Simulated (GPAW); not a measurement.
# Work function of O/Hf(0001) at several levels

Aim: the work function of both faces of O/Hf(0001), and its spread over functionals and bases.

Program: GPAW 26.7.0. Level of theory: GPAW, PAW setups; slab in vacuum, relaxation, in the first sound run; inputs show where later runs differ. Results are calculated unless marked as measured.

Most raw output is cut from this account.

## 1. Set-up

The cell holds 5 atoms: 4 Hf and 1 O. Cell: a = 3.200 Å, b = 3.200 Å, c = 23.141 Å, α = 90.0°, β = 90.0°, γ = 60.0°. Vacuum lies along c.

## 2. Relaxing the atoms

Forces are removed first; all later runs use this geometry. The lowest 2 atoms are held at bulk positions and keep their forces.

run.py

```python
import json
import numpy as np
from ase import Atoms
from ase.constraints import FixAtoms
from ase.optimize import BFGS
from gpaw import GPAW, PW

slab = Atoms(
    ['Hf', 'Hf', 'Hf', 'Hf', 'O'],
    positions=[
        [3.20000, 1.84752, 7.00000],
        [0.00000, 0.00000, 9.53120],
        [3.20000, 1.84752, 12.06240],
        [0.00000, 0.00000, 14.59360],
        [1.60000, 0.92376, 16.14110]],
    cell=[[3.2, 0.0, 0.0], [1.6, 2.77128, 0.0], [0.0, 0.0, 23.1411]],
    pbc=[True, True, False])

slab.calc = GPAW(mode=PW(500), xc='PBE', kpts={'size': (11, 11, 1), 'gamma': True},
                 occupations={'name': 'fermi-dirac', 'width': 0.1}, nbands='160%',
                 convergence={'density': 1e-05}, maxiter=200,
                 poissonsolver={'dipolelayer': 'xy'},
                 symmetry={'tolerance': 1e-3, 'extra_ids': [1, 1, 0, 0, 0]}, txt='slab.txt')
result = {}
slab.set_constraint(FixAtoms([0, 1]))
path = []
opt = BFGS(slab, maxstep=0.2)
opt.attach(lambda: path.append((slab.get_potential_energy(), slab.positions.tolist(), slab.get_forces().tolist())))
result['relaxed'] = bool(opt.run(fmax=0.03, steps=40))
result['path'] = path
energy = slab.get_potential_energy()
fermi = slab.calc.get_fermi_level()
v = slab.calc.get_electrostatic_potential().mean((0, 1)) - fermi
n = slab.calc.get_pseudo_density().mean((0, 1))
L = slab.cell[2, 2]
z = np.arange(len(v)) * L / len(v)
low, high = slab.positions[:, 2].min(), slab.positions[:, 2].max()
below, above = np.interp([low - 4.8, high + 4.8], z, v)
slopes = [np.interp(x, z, np.gradient(v, z)) for x in (low - 4.8, high + 4.8)]
eps = np.array([[slab.calc.get_eigenvalues(k, s) for k in range(len(slab.calc.get_ibz_k_points()))]
                for s in range(slab.calc.get_number_of_spins())]) - fermi
top, bottom = eps[eps < 0].max(), eps[eps > 0].min()
dipole = slab.get_dipole_moment()[2]
print(f'energy {energy:.4f} eV, Fermi level {fermi:.4f} eV, dipole {dipole:.5f} e A')
print(f'potential 4.8 A off the faces, from the Fermi level: lower {below:.4f} eV, upper {above:.4f} eV')
print(f'slope of the potential there: lower {slopes[0]:.5f}, upper {slopes[1]:.5f} eV/A')
print(f'nearest levels on the mesh: {top:.4f} and {bottom:.4f} eV')
print('magnetic moment', round(slab.get_magnetic_moment(), 3))
result.update(energy=energy, fermi=fermi, dipole=dipole, below=below, above=above, slopes=slopes, edges=[top, bottom],
              z=z.tolist(), v=v.tolist(), n=n.tolist(), positions=slab.positions.tolist(),
              forces=slab.get_forces(apply_constraint=False).tolist(), moments=slab.get_magnetic_moments().tolist())
json.dump(result, open('result.json', 'w'))
```

The run is started by

```
$ OMP_NUM_THREADS=1 OPENBLAS_NUM_THREADS=1 python run.py
```

It took 27 min on 1 thread of Arm Neoverse V2, shared host; peak memory 0.27 GiB.

The steps of the relaxation:

| step | energy less that of the first step (eV) | largest force (eV/Å) |
| --- | --- | --- |
| 1 | 0.0000 | 5.8706 |
| 2 | -0.8784 | 4.8795 |
| 3 | -1.9882 | 0.8714 |
| 4 | -2.0108 | 0.6323 |
| 5 | -2.0217 | 0.5367 |
| 6 | -2.0532 | 0.1173 |
| 7 | -2.0536 | 0.0624 |
| 8 | -2.0538 | 0.0635 |
| 9 | -2.0553 | 0.1313 |
| 10 | -2.0565 | 0.1321 |
| 11 | -2.0580 | 0.0823 |
| 12 | -2.0587 | 0.0357 |
| 13 | -2.0597 | 0.0453 |
| 14 | -2.0608 | 0.0612 |
| 15 | -2.0609 | 0.0115 |

The atoms that moved most (Å):

| atom | dx | dy | dz | length |
| --- | --- | --- | --- | --- |
| O5 | 0.000 | 0.000 | -0.477 | 0.477 |
| Hf4 | 0.000 | 0.000 | 0.139 | 0.139 |
| Hf3 | 0.000 | 0.000 | 0.030 | 0.030 |

The relaxed structure:

```
Hf O
1.0
     3.20000    0.00000    0.00000
     1.60000    2.77128    0.00000
     0.00000    0.00000   23.14110
Hf O
4 1
Cartesian
  3.2000 1.8475 7.0000
  0.0000 0.0000 9.5312
  3.2000 1.8475 12.0921
  0.0000 0.0000 14.7324
  1.6000 0.9238 15.6645
```

This step gave:

```yaml
dipole_along_the_normal: -0.004202 e·Å
levels_nearest_the_fermi_level_on_the_mesh: -0.01008, 0.003822 eV from the Fermi level
upper_work_function: 4.482 eV
lower_work_function: 4.412 eV
```

The electrostatic potential energy of an electron (without an applied field's), less the Fermi level, planar mean oscillates, so the rows of the table below give means over windows of 1 Å about each position, cut where the curve ends. Its maxima inside the range that stand out by 2 % of the span (Å: eV): 8.3: -0.392, 10.8: -0.473, 13.4: 0.436. Its minima: 7.0: -22.7, 9.5: -22.6, 12.1: -22.3, 14.8: -23.4.

The electrostatic potential energy of an electron (without an applied field's), less the Fermi level, planar mean by z; means over each step:

z (Å), electrostatic potential energy of an electron (without an applied field's), less the Fermi level, planar mean (eV) and a bar from the least value:
```
        0        4.4 ##############################
        1        4.4 ##############################
        2        4.4 ##############################
        3        4.4 ##############################
        4        4.3 ##############################
        5        3.5 #############################
        6       -3.0 ####################
        7      -18.6 #
        8       -3.3 ####################
        9      -11.4 ##########
       10      -12.9 ########
       11       -2.6 #####################
       12      -17.9 #
       13       -3.9 ###################
       14       -7.5 ###############
       15      -19.0 
       16       -5.0 ##################
       17        4.1 ##############################
       18        4.5 ##############################
       19        4.5 ##############################
       20        4.5 ##############################
       21        4.5 ##############################
       22        4.5 ##############################
       23        4.5 ##############################
```

The pseudo valence density, planar mean oscillates, so the rows of the table below give means over windows of 2.7 Å about each position, cut where the curve ends. Its maxima inside the range that stand out by 2 % of the span (Å: e/Å³): 6.9: 1.17, 9.4: 1.15, 12.1: 1.16, 14.8: 1.18, 15.6: 0.943. Its minima: 8.3: 0.193, 10.8: 0.182, 13.5: 0.183, 15.2: 0.887.

The pseudo valence density, planar mean by z; means over each step:

z (Å), pseudo valence density, planar mean (e/Å³) and a bar:
```
     1.35       0.00 
     4.05       0.01 
     6.75       0.48 ####################
     9.45       0.51 ######################
    12.15       0.51 #####################
    14.85       0.71 ##############################
    17.55       0.03 #
    20.25       0.00
```

The relaxation lowered the energy of the cell by 2.06 eV (energies extrapolated to zero smearing; the optimiser's log prints free energies). The largest force left on a free atom is 0.012 eV/Å.

## 3. The slab's potential

The work function is the vacuum plateau of the electrostatic potential less the Fermi level; a dipole layer lets the two faces have plateaus of their own.

This step: GPAW, PAW setups; slab in vacuum (GPAW 26.7.0).

Edit run.py of step 2 so:

```diff
@@ -3,4 +3,2 @@
 from ase import Atoms
-from ase.constraints import FixAtoms
-from ase.optimize import BFGS
 from gpaw import GPAW, PW
@@ -12,5 +10,5 @@
         [0.00000, 0.00000, 9.53120],
-        [3.20000, 1.84752, 12.06240],
-        [0.00000, 0.00000, 14.59360],
-        [1.60000, 0.92376, 16.14110]],
+        [3.20000, 1.84752, 12.09206],
+        [-0.00000, 0.00000, 14.73237],
+        [1.60000, 0.92376, 15.66448]],
     cell=[[3.2, 0.0, 0.0], [1.6, 2.77128, 0.0], [0.0, 0.0, 23.1411]],
@@ -22,10 +20,4 @@
                  poissonsolver={'dipolelayer': 'xy'},
-                 symmetry={'tolerance': 1e-3, 'extra_ids': [1, 1, 0, 0, 0]}, txt='slab.txt')
+                 symmetry={'tolerance': 1e-3}, txt='slab.txt')
 result = {}
-slab.set_constraint(FixAtoms([0, 1]))
-path = []
-opt = BFGS(slab, maxstep=0.2)
-opt.attach(lambda: path.append((slab.get_potential_energy(), slab.positions.tolist(), slab.get_forces().tolist())))
-result['relaxed'] = bool(opt.run(fmax=0.03, steps=40))
-result['path'] = path
 energy = slab.get_potential_energy()
```

The job ended after 2 min (1 thread; peak memory 0.27 GiB).

This step gave:

```
dipole along the normal                    : -0.004239 e·Å
levels nearest the Fermi level on the mesh : -0.01011, 0.003793 eV from the Fermi level
```

The electrostatic potential energy of an electron (without an applied field's), less the Fermi level, planar mean by z:

z (Å), electrostatic potential energy of an electron (without an applied field's), less the Fermi level, planar mean (eV) and a bar from the least value:
```
      0.0        4.4 ##############################
      0.5        4.4 ##############################
      1.0        4.4 ##############################
      1.5        4.4 ##############################
      2.0        4.4 ##############################
      2.5        4.4 ##############################
      3.0        4.4 ##############################
      3.5        4.4 ##############################
      4.0        4.3 ##############################
      4.5        4.1 ##############################
      5.0        3.6 #############################
      5.5        2.1 ###########################
      6.0       -1.9 #######################
      6.5      -12.3 ############
      7.0      -22.7 
      7.5      -11.8 ############
      8.0       -1.7 #######################
      8.5       -1.4 ########################
      9.0      -10.8 #############
      9.5      -22.4 
     10.0      -12.8 ###########
     10.5       -2.2 #######################
     11.0       -1.0 ########################
     11.5       -9.1 ###############
     12.0      -21.8 #
     12.5      -14.3 #########
     13.0       -2.3 #######################
     13.5        0.3 #########################
     14.0       -6.0 ##################
     14.5      -20.1 ###
     15.0      -20.1 ###
     15.5      -14.2 #########
     16.0       -3.8 #####################
     16.5        3.1 ############################
     17.0        4.2 ##############################
     17.5        4.4 ##############################
     18.0        4.5 ##############################
     18.5        4.5 ##############################
     19.0        4.5 ##############################
     19.5        4.5 ##############################
     20.0        4.5 ##############################
     20.5        4.5 ##############################
     21.0        4.5 ##############################
     21.5        4.5 ##############################
     22.0        4.5 ##############################
     22.5        4.5 ##############################
     23.0        4.5 ##############################
```

The pseudo valence density, planar mean oscillates, so the rows of the table below give means over windows of 2.7 Å about each position, cut where the curve ends. Its maxima inside the range that stand out by 2 % of the span (Å: e/Å³): 6.9: 1.17, 9.4: 1.15, 12.1: 1.16, 14.8: 1.18, 15.6: 0.943. Its minima: 8.3: 0.193, 10.8: 0.182, 13.5: 0.183, 15.2: 0.887.

The pseudo valence density, planar mean by z; means over each step:

z (Å), pseudo valence density, planar mean (e/Å³) and a bar:
```
     1.35       0.00 
     4.05       0.01 
     6.75       0.48 ####################
     9.45       0.51 ######################
    12.15       0.51 #####################
    14.85       0.71 ##############################
    17.55       0.03 #
    20.25       0.00
```

Force by atom:

| atom | x (eV/Å) | y (eV/Å) | z (eV/Å) | size |
| --- | --- | --- | --- | --- |
| Hf1 | 0.000 | 0.000 | 0.557 | 0.557 |
| Hf2 | 0.000 | 0.000 | -0.602 | 0.602 |
| Hf3 | 0.000 | 0.000 | -0.005 | 0.005 |
| Hf4 | 0.000 | 0.000 | -0.011 | 0.011 |
| O5 | 0.000 | 0.000 | 0.009 | 0.009 |

The potential is flat to 0.004 eV/Å where it is read, so the vacuum is wide enough.

## 4. Self-consistent run: xc = "vdW-DF2"

The same geometry under vdW-DF2, to see how far the functional moves the levels against the vacuum (the van der Waals functionals take revPBE setups).

Edit run.py of step 3 so:

```diff
@@ -16,3 +16,3 @@
 
-slab.calc = GPAW(mode=PW(500), xc='PBE', kpts={'size': (11, 11, 1), 'gamma': True},
+slab.calc = GPAW(mode=PW(500), xc='vdW-DF2', kpts={'size': (11, 11, 1), 'gamma': True},
                  occupations={'name': 'fermi-dirac', 'width': 0.1}, nbands='160%',
```

Wall time 2.4 min (1 thread); peak memory 0.46 GiB.

This step gave:

```
dipole along the normal                    : -0.01375 e·Å
levels nearest the Fermi level on the mesh : -0.02903, 0.04958 eV from the Fermi level
upper work function                        : 4.946 eV
lower work function                        : 4.680 eV
```

Table of electrostatic potential energy of an electron (without an applied field's), less the Fermi level, planar mean by z:

| z (Å) | electrostatic potential energy of an electron (without an applied field's), less the Fermi level, planar mean (eV) |
| --- | --- |
| 0.0 | 4.82 |
| 0.5 | 4.68 |
| 1.0 | 4.68 |
| 1.5 | 4.68 |
| 2.0 | 4.68 |
| 2.5 | 4.68 |
| 3.0 | 4.67 |
| 3.5 | 4.64 |
| 4.0 | 4.55 |
| 4.5 | 4.33 |
| 5.0 | 3.73 |
| 5.5 | 2.17 |
| 6.0 | -1.88 |
| 6.5 | -12.3 |
| 7.0 | -22.8 |
| 7.5 | -11.9 |
| 8.0 | -1.86 |
| 8.5 | -1.56 |
| 9.0 | -10.9 |
| 9.5 | -22.6 |
| 10.0 | -12.9 |
| 10.5 | -2.35 |
| 11.0 | -1.25 |
| 11.5 | -9.23 |
| 12.0 | -21.9 |
| 12.5 | -14.4 |
| 13.0 | -2.45 |
| 13.5 | 0.0432 |
| 14.0 | -6.19 |
| 14.5 | -20.4 |
| 15.0 | -20.3 |
| 15.5 | -14.2 |
| 16.0 | -3.54 |
| 16.5 | 3.42 |
| 17.0 | 4.65 |
| 17.5 | 4.88 |
| 18.0 | 4.93 |
| 18.5 | 4.94 |
| 19.0 | 4.95 |
| 19.5 | 4.95 |
| 20.0 | 4.95 |
| 20.5 | 4.95 |
| 21.0 | 4.95 |
| 21.5 | 4.95 |
| 22.0 | 4.95 |
| 22.5 | 4.95 |
| 23.0 | 4.87 |

The pseudo valence density, planar mean oscillates, so the rows of the table below give means over windows of 2.7 Å about each position, cut where the curve ends. Its maxima inside the range that stand out by 2 % of the span (Å: e/Å³): 6.9: 1.16, 9.4: 1.15, 12.1: 1.16, 14.8: 1.18, 15.6: 0.949. Its minima: 8.3: 0.190, 10.8: 0.179, 13.5: 0.182, 15.2: 0.885.

The pseudo valence density, planar mean by z; means over each step:

| z (Å) | pseudo valence density, planar mean (e/Å³) |
| --- | --- |
| 1.35 | 3.7e-5 |
| 4.05 | 0.00824 |
| 6.75 | 0.481 |
| 9.45 | 0.512 |
| 12.15 | 0.509 |
| 14.85 | 0.713 |
| 17.55 | 0.0315 |
| 20.25 | 7.4e-6 |

Force by atom:

| atom | x (eV/Å) | y (eV/Å) | z (eV/Å) | size |
| --- | --- | --- | --- | --- |
| Hf1 | 0.000 | 0.000 | 0.223 | 0.223 |
| Hf2 | 0.000 | 0.000 | -0.619 | 0.619 |
| Hf3 | 0.000 | 0.000 | 0.021 | 0.021 |
| Hf4 | 0.000 | 0.000 | 0.005 | 0.005 |
| O5 | 0.000 | 0.000 | 0.770 | 0.770 |

The upper face's work function is 4.946 eV, against 4.482 eV in the first plane-wave PBE run at this geometry.

## 5. OptPBE vdW: xc = "optPBE-vdW"

The same geometry under optPBE-vdW, to see how far the functional moves the levels against the vacuum (the van der Waals functionals take revPBE setups).

Edit run.py of step 4 so:

```diff
@@ -16,3 +16,3 @@
 
-slab.calc = GPAW(mode=PW(500), xc='vdW-DF2', kpts={'size': (11, 11, 1), 'gamma': True},
+slab.calc = GPAW(mode=PW(500), xc='optPBE-vdW', kpts={'size': (11, 11, 1), 'gamma': True},
                  occupations={'name': 'fermi-dirac', 'width': 0.1}, nbands='160%',
```

Elapsed: 2.5 min, on 1 thread; peak memory 0.47 GiB.

This step gave:

```
dipole along the normal                    : -0.007788 e·Å
levels nearest the Fermi level on the mesh : -0.02194, 0.03790 eV from the Fermi level
upper work function                        : 4.729 eV
lower work function                        : 4.585 eV
```

The electrostatic potential energy of an electron (without an applied field's), less the Fermi level, planar mean oscillates, so the rows of the table below give means over windows of 1 Å about each position, cut where the curve ends. Its maxima inside the range that stand out by 2 % of the span (Å: eV): 8.3: -0.438, 10.8: -0.515, 13.4: 0.402. Its minima: 7.0: -22.7, 9.5: -22.6, 12.1: -22.3, 14.8: -23.4.

Electrostatic potential energy of an electron (without an applied field's), less the Fermi level, planar mean against z; means over each step:

z (Å), electrostatic potential energy of an electron (without an applied field's), less the Fermi level, planar mean (eV) and a bar from the least value:
```
        0        4.6 ##############################
        1        4.6 ##############################
        2        4.6 ##############################
        3        4.6 ##############################
        4        4.4 ##############################
        5        3.5 #############################
        6       -2.9 ####################
        7      -18.5 #
        8       -3.4 ####################
        9      -11.4 ##########
       10      -12.8 ########
       11       -2.6 #####################
       12      -17.9 #
       13       -4.0 ###################
       14       -7.5 ###############
       15      -19.0 
       16       -4.9 ##################
       17        4.3 #############################
       18        4.7 ##############################
       19        4.7 ##############################
       20        4.7 ##############################
       21        4.7 ##############################
       22        4.7 ##############################
       23        4.7 ##############################
```

The upper face's work function is 4.729 eV, against 4.482 eV in the first plane-wave PBE run at this geometry.

## 6. Self-consistent run: xc = "revPBE"

The same geometry under revPBE, to see how far the functional moves the levels against the vacuum.

Edit run.py of step 5 so:

```diff
@@ -16,3 +16,3 @@
 
-slab.calc = GPAW(mode=PW(500), xc='optPBE-vdW', kpts={'size': (11, 11, 1), 'gamma': True},
+slab.calc = GPAW(mode=PW(500), xc='revPBE', kpts={'size': (11, 11, 1), 'gamma': True},
                  occupations={'name': 'fermi-dirac', 'width': 0.1}, nbands='160%',
```

The job ended after 2.2 min (1 thread; peak memory 0.27 GiB).

Numbers from this step:

* dipole along the normal: -0.001859 e·Å
* levels nearest the Fermi level on the mesh: -9.36e-5, 0.01541 eV from the Fermi level
* upper work function: 4.334 eV
* lower work function: 4.312 eV

The upper face's work function is 4.334 eV, against 4.482 eV in the first plane-wave PBE run at this geometry.

(Continued in part 2 of 2.)

[Logs are printed without paths, hosts, clocks, repeated set-up lines and the standing remarks that a program may print on its own settings, such as how far it seeks lower states.]

[Hosts, paths, dates, database ids (printed as entryN), source tags and the programs' standing remarks are cut or masked in the printed files.]
